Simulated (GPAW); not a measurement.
# Cutoff, mesh and smearing for a 3-layer slab of K(111)

How do cutoff, mesh, smearing and the dipole layer change the work function of a 3-layer slab of K(111)?

Main program and level: GPAW 26.7.0; GPAW, PAW setups; slab in vacuum.

Report form: the programs' logs are mostly left out.

## Step 1: Set-up

The cell holds 3 atoms: 3 K. Cell: a = 7.396 Å, b = 7.396 Å, c = 19.020 Å, α = 90.0°, β = 90.0°, γ = 60.0°. Vacuum lies along c.

## Step 2: Relaxation

Forces are removed first; all later runs use this geometry. The lowest 1 atoms are held at bulk positions and keep their forces.

Contents of run.py:

```python
import json
import numpy as np
from ase import Atoms
from ase.constraints import FixAtoms
from ase.optimize import BFGS
from gpaw import GPAW, PW

slab = Atoms(
    ['K', 'K', 'K'],
    positions=[
        [3.69817, 2.13514, 8.00000],
        [7.39634, 4.27028, 9.50977],
        [0.00000, 0.00000, 11.01954]],
    cell=[[7.39634, 0.0, 0.0], [3.69817, 6.40542, 0.0], [0.0, 0.0, 19.01954]],
    pbc=[True, True, False])

slab.calc = GPAW(mode=PW(400), xc='PBE', kpts={'size': (5, 5, 1), 'gamma': True},
                 occupations={'name': 'fermi-dirac', 'width': 0.1}, nbands='140%',
                 convergence={'density': 0.0001}, maxiter=200,
                 poissonsolver={'dipolelayer': 'xy'},
                 symmetry={'tolerance': 1e-3, 'extra_ids': [1, 0, 0]}, txt='slab.txt')
result = {}
slab.set_constraint(FixAtoms([0]))
path = []
opt = BFGS(slab, maxstep=0.2)
opt.attach(lambda: path.append((slab.get_potential_energy(), slab.positions.tolist(), slab.get_forces().tolist())))
result['relaxed'] = bool(opt.run(fmax=0.05, steps=30))
result['path'] = path
energy = slab.get_potential_energy()
fermi = slab.calc.get_fermi_level()
v = slab.calc.get_electrostatic_potential().mean((0, 1)) - fermi
n = slab.calc.get_pseudo_density().mean((0, 1))
L = slab.cell[2, 2]
z = np.arange(len(v)) * L / len(v)
low, high = slab.positions[:, 2].min(), slab.positions[:, 2].max()
below, above = np.interp([low - 5.8, high + 5.8], z, v)
slopes = [np.interp(x, z, np.gradient(v, z)) for x in (low - 5.8, high + 5.8)]
eps = np.array([[slab.calc.get_eigenvalues(k, s) for k in range(len(slab.calc.get_ibz_k_points()))]
                for s in range(slab.calc.get_number_of_spins())]) - fermi
top, bottom = eps[eps < 0].max(), eps[eps > 0].min()
dipole = slab.get_dipole_moment()[2]
print(f'energy {energy:.4f} eV, Fermi level {fermi:.4f} eV, dipole {dipole:.5f} e A')
print(f'potential 5.8 A off the faces, from the Fermi level: lower {below:.4f} eV, upper {above:.4f} eV')
print(f'slope of the potential there: lower {slopes[0]:.5f}, upper {slopes[1]:.5f} eV/A')
print(f'nearest levels on the mesh: {top:.4f} and {bottom:.4f} eV')
print('magnetic moment', round(slab.get_magnetic_moment(), 3))
result.update(energy=energy, fermi=fermi, dipole=dipole, below=below, above=above, slopes=slopes, edges=[top, bottom],
              z=z.tolist(), v=v.tolist(), n=n.tolist(), positions=slab.positions.tolist(),
              forces=slab.get_forces(apply_constraint=False).tolist(), moments=slab.get_magnetic_moments().tolist())
json.dump(result, open('result.json', 'w'))
```

Launch:

```
> OMP_NUM_THREADS=1 OPENBLAS_NUM_THREADS=1 python run.py
```

Run time: 95 s. Hardware: 1 thread of Intel Xeon 6975P-C (Granite Rapids), shared host; peak memory 0.36 GiB.

Relaxation path:

| step | energy less that of the first step (eV) | largest force (eV/Å) |
| --- | --- | --- |
| 1 | 0.0000 | 0.1129 |
| 2 | -0.0002 | 0.1031 |
| 3 | -0.0024 | 0.1112 |
| 4 | -0.0257 | 0.0910 |
| 5 | -0.0446 | 0.0704 |
| 6 | -0.0592 | 0.0511 |
| 7 | -0.0699 | 0.0338 |

The atoms that moved most (Å):

| atom | dx | dy | dz | length |
| --- | --- | --- | --- | --- |
| K3 | 0.000 | 0.000 | -0.819 | 0.819 |

The relaxed structure:

```xyz
3
Lattice="7.3963 0.0000 0.0000 3.6982 6.4054 0.0000 0.0000 0.0000 19.0195" Properties=species:S:1:pos:R:3
K     3.6982    2.1351    8.0000
K     7.3963    4.2703    9.5112
K     0.0000    0.0000   10.2009
```

Numbers from this step:

| Item | Value |
| --- | --- |
| dipole along the normal | -0.02089 e·Å |
| levels nearest the Fermi level on the mesh | -0.1750, 0.1190 eV from the Fermi level |
| upper work function | 2.177 eV |
| lower work function | 2.098 eV |

Electrostatic potential energy of an electron (without an applied field's), less the Fermi level, planar mean against z:

| z (Å) | electrostatic potential energy of an electron (without an applied field's), less the Fermi level, planar mean (eV) |
| --- | --- |
| 0.0 | 2.14 |
| 0.5 | 2.10 |
| 1.0 | 2.10 |
| 1.5 | 2.10 |
| 2.0 | 2.10 |
| 2.5 | 2.10 |
| 3.0 | 2.10 |
| 3.5 | 2.10 |
| 4.0 | 2.09 |
| 4.5 | 2.08 |
| 5.0 | 2.06 |
| 5.5 | 2.02 |
| 6.0 | 1.93 |
| 6.5 | 1.74 |
| 7.0 | 1.30 |
| 7.5 | -0.0887 |
| 8.0 | -2.21 |
| 8.5 | -0.851 |
| 9.0 | -1.11 |
| 9.5 | -3.49 |
| 10.0 | -3.66 |
| 10.5 | -1.78 |
| 11.0 | 0.661 |
| 11.5 | 1.51 |
| 12.0 | 1.86 |
| 12.5 | 2.03 |
| 13.0 | 2.11 |
| 13.5 | 2.15 |
| 14.0 | 2.16 |
| 14.5 | 2.17 |
| 15.0 | 2.18 |
| 15.5 | 2.18 |
| 16.0 | 2.18 |
| 16.5 | 2.18 |
| 17.0 | 2.18 |
| 17.5 | 2.18 |
| 18.0 | 2.18 |
| 18.5 | 2.18 |

The pseudo valence density, planar mean by z:

| z (Å) | pseudo valence density, planar mean (e/Å³) |
| --- | --- |
| 0.00 | 0 |
| 0.63 | 4.1e-7 |
| 1.27 | 1.2e-6 |
| 1.90 | 3.4e-6 |
| 2.54 | 9.6e-6 |
| 3.17 | 2.7e-5 |
| 3.80 | 7.4e-5 |
| 4.44 | 2.0e-4 |
| 5.28 | 7.3e-4 |
| 5.92 | 0.00184 |
| 6.55 | 0.00529 |
| 7.19 | 0.0338 |
| 7.82 | 0.154 |
| 8.45 | 0.109 |
| 9.09 | 0.123 |
| 9.72 | 0.233 |
| 10.36 | 0.184 |
| 10.99 | 0.0402 |
| 11.62 | 0.00709 |
| 12.26 | 0.00268 |
| 12.89 | 0.00108 |
| 13.53 | 4.1e-4 |
| 14.37 | 1.1e-4 |
| 15.00 | 3.8e-5 |
| 15.64 | 1.3e-5 |
| 16.27 | 4.6e-6 |
| 16.91 | 1.6e-6 |
| 17.54 | 5.2e-7 |
| 18.17 | 0 |
| 18.81 | 0 |

The relaxation lowered the energy of the cell by 0.0699 eV (energies extrapolated to zero smearing; the optimiser's log prints free energies). The largest force left on a free atom is 0.034 eV/Å.

## Step 3: The slab's potential

The work function is the vacuum plateau of the electrostatic potential less the Fermi level; a dipole layer lets the two faces have plateaus of their own.

run.py, as its differences from that of step 2:

```diff
@@ -3,4 +3,2 @@
 from ase import Atoms
-from ase.constraints import FixAtoms
-from ase.optimize import BFGS
 from gpaw import GPAW, PW
@@ -11,4 +9,4 @@
         [3.69817, 2.13514, 8.00000],
-        [7.39634, 4.27028, 9.50977],
-        [0.00000, 0.00000, 11.01954]],
+        [7.39634, 4.27028, 9.51124],
+        [0.00000, -0.00000, 10.20090]],
     cell=[[7.39634, 0.0, 0.0], [3.69817, 6.40542, 0.0], [0.0, 0.0, 19.01954]],
@@ -18,12 +16,6 @@
                  occupations={'name': 'fermi-dirac', 'width': 0.1}, nbands='140%',
-                 convergence={'density': 0.0001}, maxiter=200,
+                 convergence={'density': 1e-05}, maxiter=200,
                  poissonsolver={'dipolelayer': 'xy'},
-                 symmetry={'tolerance': 1e-3, 'extra_ids': [1, 0, 0]}, txt='slab.txt')
+                 symmetry={'tolerance': 1e-3}, txt='slab.txt')
 result = {}
-slab.set_constraint(FixAtoms([0]))
-path = []
-opt = BFGS(slab, maxstep=0.2)
-opt.attach(lambda: path.append((slab.get_potential_energy(), slab.positions.tolist(), slab.get_forces().tolist())))
-result['relaxed'] = bool(opt.run(fmax=0.05, steps=30))
-result['path'] = path
 energy = slab.get_potential_energy()
```

Run time: 21 s. Hardware: 1 thread; peak memory 0.34 GiB.

Numbers from this step:

| Property | Result |
| --- | --- |
| dipole along the normal | -0.02088 e·Å |

Electrostatic potential energy of an electron (without an applied field's), less the Fermi level, planar mean against z:

(Unchanged from step 2.)

The pseudo valence density, planar mean by z:

| z (Å) | pseudo valence density, planar mean (e/Å³) |
| --- | --- |
| 0.00 | 0 |
| 0.63 | 4.1e-7 |
| 1.27 | 1.2e-6 |
| 1.90 | 3.4e-6 |
| 2.54 | 9.6e-6 |
| 3.17 | 2.7e-5 |
| 3.80 | 7.4e-5 |
| 4.44 | 2.0e-4 |
| 5.28 | 7.3e-4 |
| 5.92 | 0.00184 |
| 6.55 | 0.00529 |
| 7.19 | 0.0338 |
| 7.82 | 0.154 |
| 8.45 | 0.109 |
| 9.09 | 0.123 |
| 9.72 | 0.233 |
| 10.36 | 0.184 |
| 10.99 | 0.0402 |
| 11.62 | 0.00709 |
| 12.26 | 0.00267 |
| 12.89 | 0.00108 |
| 13.53 | 4.1e-4 |
| 14.37 | 1.1e-4 |
| 15.00 | 3.8e-5 |
| 15.64 | 1.3e-5 |
| 16.27 | 4.5e-6 |
| 16.91 | 1.5e-6 |
| 17.54 | 5.2e-7 |
| 18.17 | 0 |
| 18.81 | 0 |

Force by atom:

| atom | x (eV/Å) | y (eV/Å) | z (eV/Å) | size |
| --- | --- | --- | --- | --- |
| K1 | 0.0000 | 0.0000 | 0.0562 | 0.0562 |
| K2 | 0.0000 | 0.0000 | -0.0218 | 0.0218 |
| K3 | 0.0000 | 0.0000 | -0.0344 | 0.0344 |

The potential is flat to 7.6e-4 eV/Å where it is read, so the vacuum is wide enough.

## Step 4: Cutoff 200

The cutoff limits how sharply the smooth valence waves can vary, which tells mostly near the atoms.

run.py, as its differences from that of step 3:

```diff
@@ -14,3 +14,3 @@
 
-slab.calc = GPAW(mode=PW(400), xc='PBE', kpts={'size': (5, 5, 1), 'gamma': True},
+slab.calc = GPAW(mode=PW(200), xc='PBE', kpts={'size': (5, 5, 1), 'gamma': True},
                  occupations={'name': 'fermi-dirac', 'width': 0.1}, nbands='140%',
```

Run time: 6.8 s. Hardware: 1 thread; peak memory 0.19 GiB.

The run finished. A setting was moved off its sound value on purpose, so it serves as a test and not as the result.

The fault put into the input: a cutoff under that of the base run: the energy of the cell lies 1.7 eV from the base value (ecut = 200).

Side by side:

| quantity | this run | sound run | difference |
| --- | --- | --- | --- |
| dipole along the normal (e·Å) | -0.021708 | -0.020878 | -8.3e-4 |
| upper work function (eV) | 2.1768 | 2.1773 | -4.8e-4 |
| lower work function (eV) | 2.0976 | 2.0978 | -1.5e-4 |

## Step 5: Cutoff 300

run.py, as its differences from that of step 4:

```diff
@@ -14,3 +14,3 @@
 
-slab.calc = GPAW(mode=PW(200), xc='PBE', kpts={'size': (5, 5, 1), 'gamma': True},
+slab.calc = GPAW(mode=PW(300), xc='PBE', kpts={'size': (5, 5, 1), 'gamma': True},
                  occupations={'name': 'fermi-dirac', 'width': 0.1}, nbands='140%',
```

Elapsed: 13 s, on 1 thread; peak memory 0.26 GiB.

The run finished. A setting was moved off its sound value on purpose, so it serves as a test and not as the result.

The fault put into the input: a cutoff under that of the base run: the energy of the cell lies 0.72 eV from the base value (ecut = 300).

The two runs compared:

| quantity | this run | sound run | difference |
| --- | --- | --- | --- |
| dipole along the normal (e·Å) | -0.020847 | -0.020878 | 3.2e-5 |
| upper work function (eV) | 2.1774 | 2.1773 | 1.5e-4 |
| lower work function (eV) | 2.0976 | 2.0978 | -1.3e-4 |

## Step 6: Cutoff 700: ecut = 700

run.py, as its differences from that of step 5:

```diff
@@ -14,3 +14,3 @@
 
-slab.calc = GPAW(mode=PW(300), xc='PBE', kpts={'size': (5, 5, 1), 'gamma': True},
+slab.calc = GPAW(mode=PW(700), xc='PBE', kpts={'size': (5, 5, 1), 'gamma': True},
                  occupations={'name': 'fermi-dirac', 'width': 0.1}, nbands='140%',
```

Run time: 49 s. Hardware: 1 thread; peak memory 0.66 GiB.

This step gave:

```yaml
dipole_along_the_normal: -0.02085 e·Å
levels_nearest_the_fermi_level_on_the_mesh: -0.1752, 0.1196 eV from the Fermi level
upper_work_function: 2.176 eV
lower_work_function: 2.096 eV
```

Electrostatic potential energy of an electron (without an applied field's), less the Fermi level, planar mean against z:

| z (Å) | electrostatic potential energy of an electron (without an applied field's), less the Fermi level, planar mean (eV) |
| --- | --- |
| 0.0 | 2.14 |
| 0.5 | 2.10 |
| 1.0 | 2.10 |
| 1.5 | 2.10 |
| 2.0 | 2.10 |
| 2.5 | 2.10 |
| 3.0 | 2.10 |
| 3.5 | 2.09 |
| 4.0 | 2.09 |
| 4.5 | 2.08 |
| 5.0 | 2.06 |
| 5.5 | 2.02 |
| 6.0 | 1.93 |
| 6.5 | 1.74 |
| 7.0 | 1.31 |
| 7.5 | -0.0930 |
| 8.0 | -2.23 |
| 8.5 | -0.840 |
| 9.0 | -1.11 |
| 9.5 | -3.49 |
| 10.0 | -3.66 |
| 10.5 | -1.78 |
| 11.0 | 0.661 |
| 11.5 | 1.51 |
| 12.0 | 1.86 |
| 12.5 | 2.03 |
| 13.0 | 2.11 |
| 13.5 | 2.15 |
| 14.0 | 2.16 |
| 14.5 | 2.17 |
| 15.0 | 2.17 |
| 15.5 | 2.18 |
| 16.0 | 2.18 |
| 16.5 | 2.18 |
| 17.0 | 2.18 |
| 17.5 | 2.18 |
| 18.0 | 2.18 |
| 18.5 | 2.18 |

The pseudo valence density, planar mean by z:

z (Å), pseudo valence density, planar mean (e/Å³) and a bar:
```
      3.0      0.000 
      3.5      0.000 
      4.0      0.000 
      4.5      0.000 
      5.0      0.000 
      5.5      0.001 
      6.0      0.002 
      6.5      0.005 #
      7.0      0.018 ##
      7.5      0.086 ###########
      8.0      0.170 ######################
      8.5      0.103 #############
      9.0      0.108 ##############
      9.5      0.217 ############################
     10.0      0.231 ##############################
     10.5      0.144 ###################
     11.0      0.040 #####
     11.5      0.009 #
     12.0      0.004 #
     12.5      0.002 
     13.0      0.001 
     13.5      0.000 
     14.0      0.000 
     14.5      0.000 
     15.0      0.000 
     15.5      0.000
```

Force by atom:

| atom | x (eV/Å) | y (eV/Å) | z (eV/Å) | size |
| --- | --- | --- | --- | --- |
| K1 | 0.0000 | 0.0000 | 0.0567 | 0.0567 |
| K2 | 0.0000 | 0.0000 | -0.0219 | 0.0219 |
| K3 | 0.0000 | 0.0000 | -0.0348 | 0.0348 |

The upper face's work function is 2.176 eV, against 2.177 eV in the first plane-wave PBE run at this geometry.

## Step 7: K mesh 2×2

The mesh in the plane samples the bands: a metal's Fermi level needs it dense, and band edges must lie on it.

run.py, as its differences from that of step 6:

```diff
@@ -14,3 +14,3 @@
 
-slab.calc = GPAW(mode=PW(700), xc='PBE', kpts={'size': (5, 5, 1), 'gamma': True},
+slab.calc = GPAW(mode=PW(400), xc='PBE', kpts={'size': (2, 2, 1), 'gamma': True},
                  occupations={'name': 'fermi-dirac', 'width': 0.1}, nbands='140%',
```

It took 12 s on 1 thread; peak memory 0.31 GiB.

The run finished with changed settings (kpts = [2, 2]); it serves as a test.

Side by side:

| quantity | this run | sound run | difference |
| --- | --- | --- | --- |
| dipole along the normal (e·Å) | -0.023579 | -0.020878 | -0.00270 |
| upper work function (eV) | 2.5304 | 2.1773 | 0.353 |
| lower work function (eV) | 2.4406 | 2.0978 | 0.343 |

One result that differs is the lower work function, 2.44 eV against 2.10 eV.

## Step 8: K mesh 3×3

run.py, as its differences from that of step 7:

```diff
@@ -14,3 +14,3 @@
 
-slab.calc = GPAW(mode=PW(400), xc='PBE', kpts={'size': (2, 2, 1), 'gamma': True},
+slab.calc = GPAW(mode=PW(400), xc='PBE', kpts={'size': (3, 3, 1), 'gamma': True},
                  occupations={'name': 'fermi-dirac', 'width': 0.1}, nbands='140%',
```

Elapsed: 15 s, on 1 thread; peak memory 0.32 GiB.

The run finished with changed settings (kpts = [3, 3]); it serves as a test.

Side by side:

| quantity | this run | sound run | difference |
| --- | --- | --- | --- |
| dipole along the normal (e·Å) | -0.021681 | -0.020878 | -8.0e-4 |
| upper work function (eV) | 2.2117 | 2.1773 | 0.0344 |
| lower work function (eV) | 2.1291 | 2.0978 | 0.0313 |

One result that differs is the upper work function, 2.21 eV against 2.18 eV.

## Step 9: K mesh 8×8: kpts = [8, 8]

run.py, as its differences from that of step 8:

```diff
@@ -14,3 +14,3 @@
 
-slab.calc = GPAW(mode=PW(400), xc='PBE', kpts={'size': (3, 3, 1), 'gamma': True},
+slab.calc = GPAW(mode=PW(400), xc='PBE', kpts={'size': (8, 8, 1), 'gamma': True},
                  occupations={'name': 'fermi-dirac', 'width': 0.1}, nbands='140%',
```

Elapsed: 36 s, on 1 thread; peak memory 0.38 GiB.

Numbers from this step:

```
dipole along the normal                    : -0.02097 e·Å
levels nearest the Fermi level on the mesh : -0.05987, 0.05510 eV from the Fermi level
upper work function                        : 2.181 eV
lower work function                        : 2.101 eV
```

Electrostatic potential energy of an electron (without an applied field's), less the Fermi level, planar mean against z:

z (Å), electrostatic potential energy of an electron (without an applied field's), less the Fermi level, planar mean (eV) and a bar from the least value:
```
      0.0       2.14 ##############################
      0.5       2.10 ##############################
      1.0       2.10 ##############################
      1.5       2.10 ##############################
      2.0       2.10 ##############################
      2.5       2.10 ##############################
      3.0       2.10 ##############################
      3.5       2.10 ##############################
      4.0       2.09 ##############################
      4.5       2.09 ##############################
      5.0       2.07 #############################
      5.5       2.02 #############################
      6.0       1.94 #############################
      6.5       1.75 ############################
      7.0       1.31 ##########################
      7.5      -0.08 ##################
      8.0      -2.20 #######
      8.5      -0.84 ##############
      9.0      -1.10 #############
      9.5      -3.48 #
     10.0      -3.66 
     10.5      -1.77 ##########
     11.0       0.67 ######################
     11.5       1.51 ###########################
     12.0       1.86 ############################
     12.5       2.03 #############################
     13.0       2.11 ##############################
     13.5       2.15 ##############################
     14.0       2.17 ##############################
     14.5       2.18 ##############################
     15.0       2.18 ##############################
     15.5       2.18 ##############################
     16.0       2.18 ##############################
     16.5       2.18 ##############################
     17.0       2.18 ##############################
     17.5       2.18 ##############################
     18.0       2.18 ##############################
     18.5       2.18 ##############################
```

The upper face's work function is 2.181 eV, against 2.177 eV in the first plane-wave PBE run at this geometry.

(Continued in part 2 of 2.)

[Logs are printed without paths, hosts, clocks, repeated set-up lines and the standing remarks that a program may print on its own settings, such as how far it seeks lower states.]

[Hosts, paths, dates, database ids (printed as entryN), source tags and the programs' standing remarks are cut or masked in the printed files.]
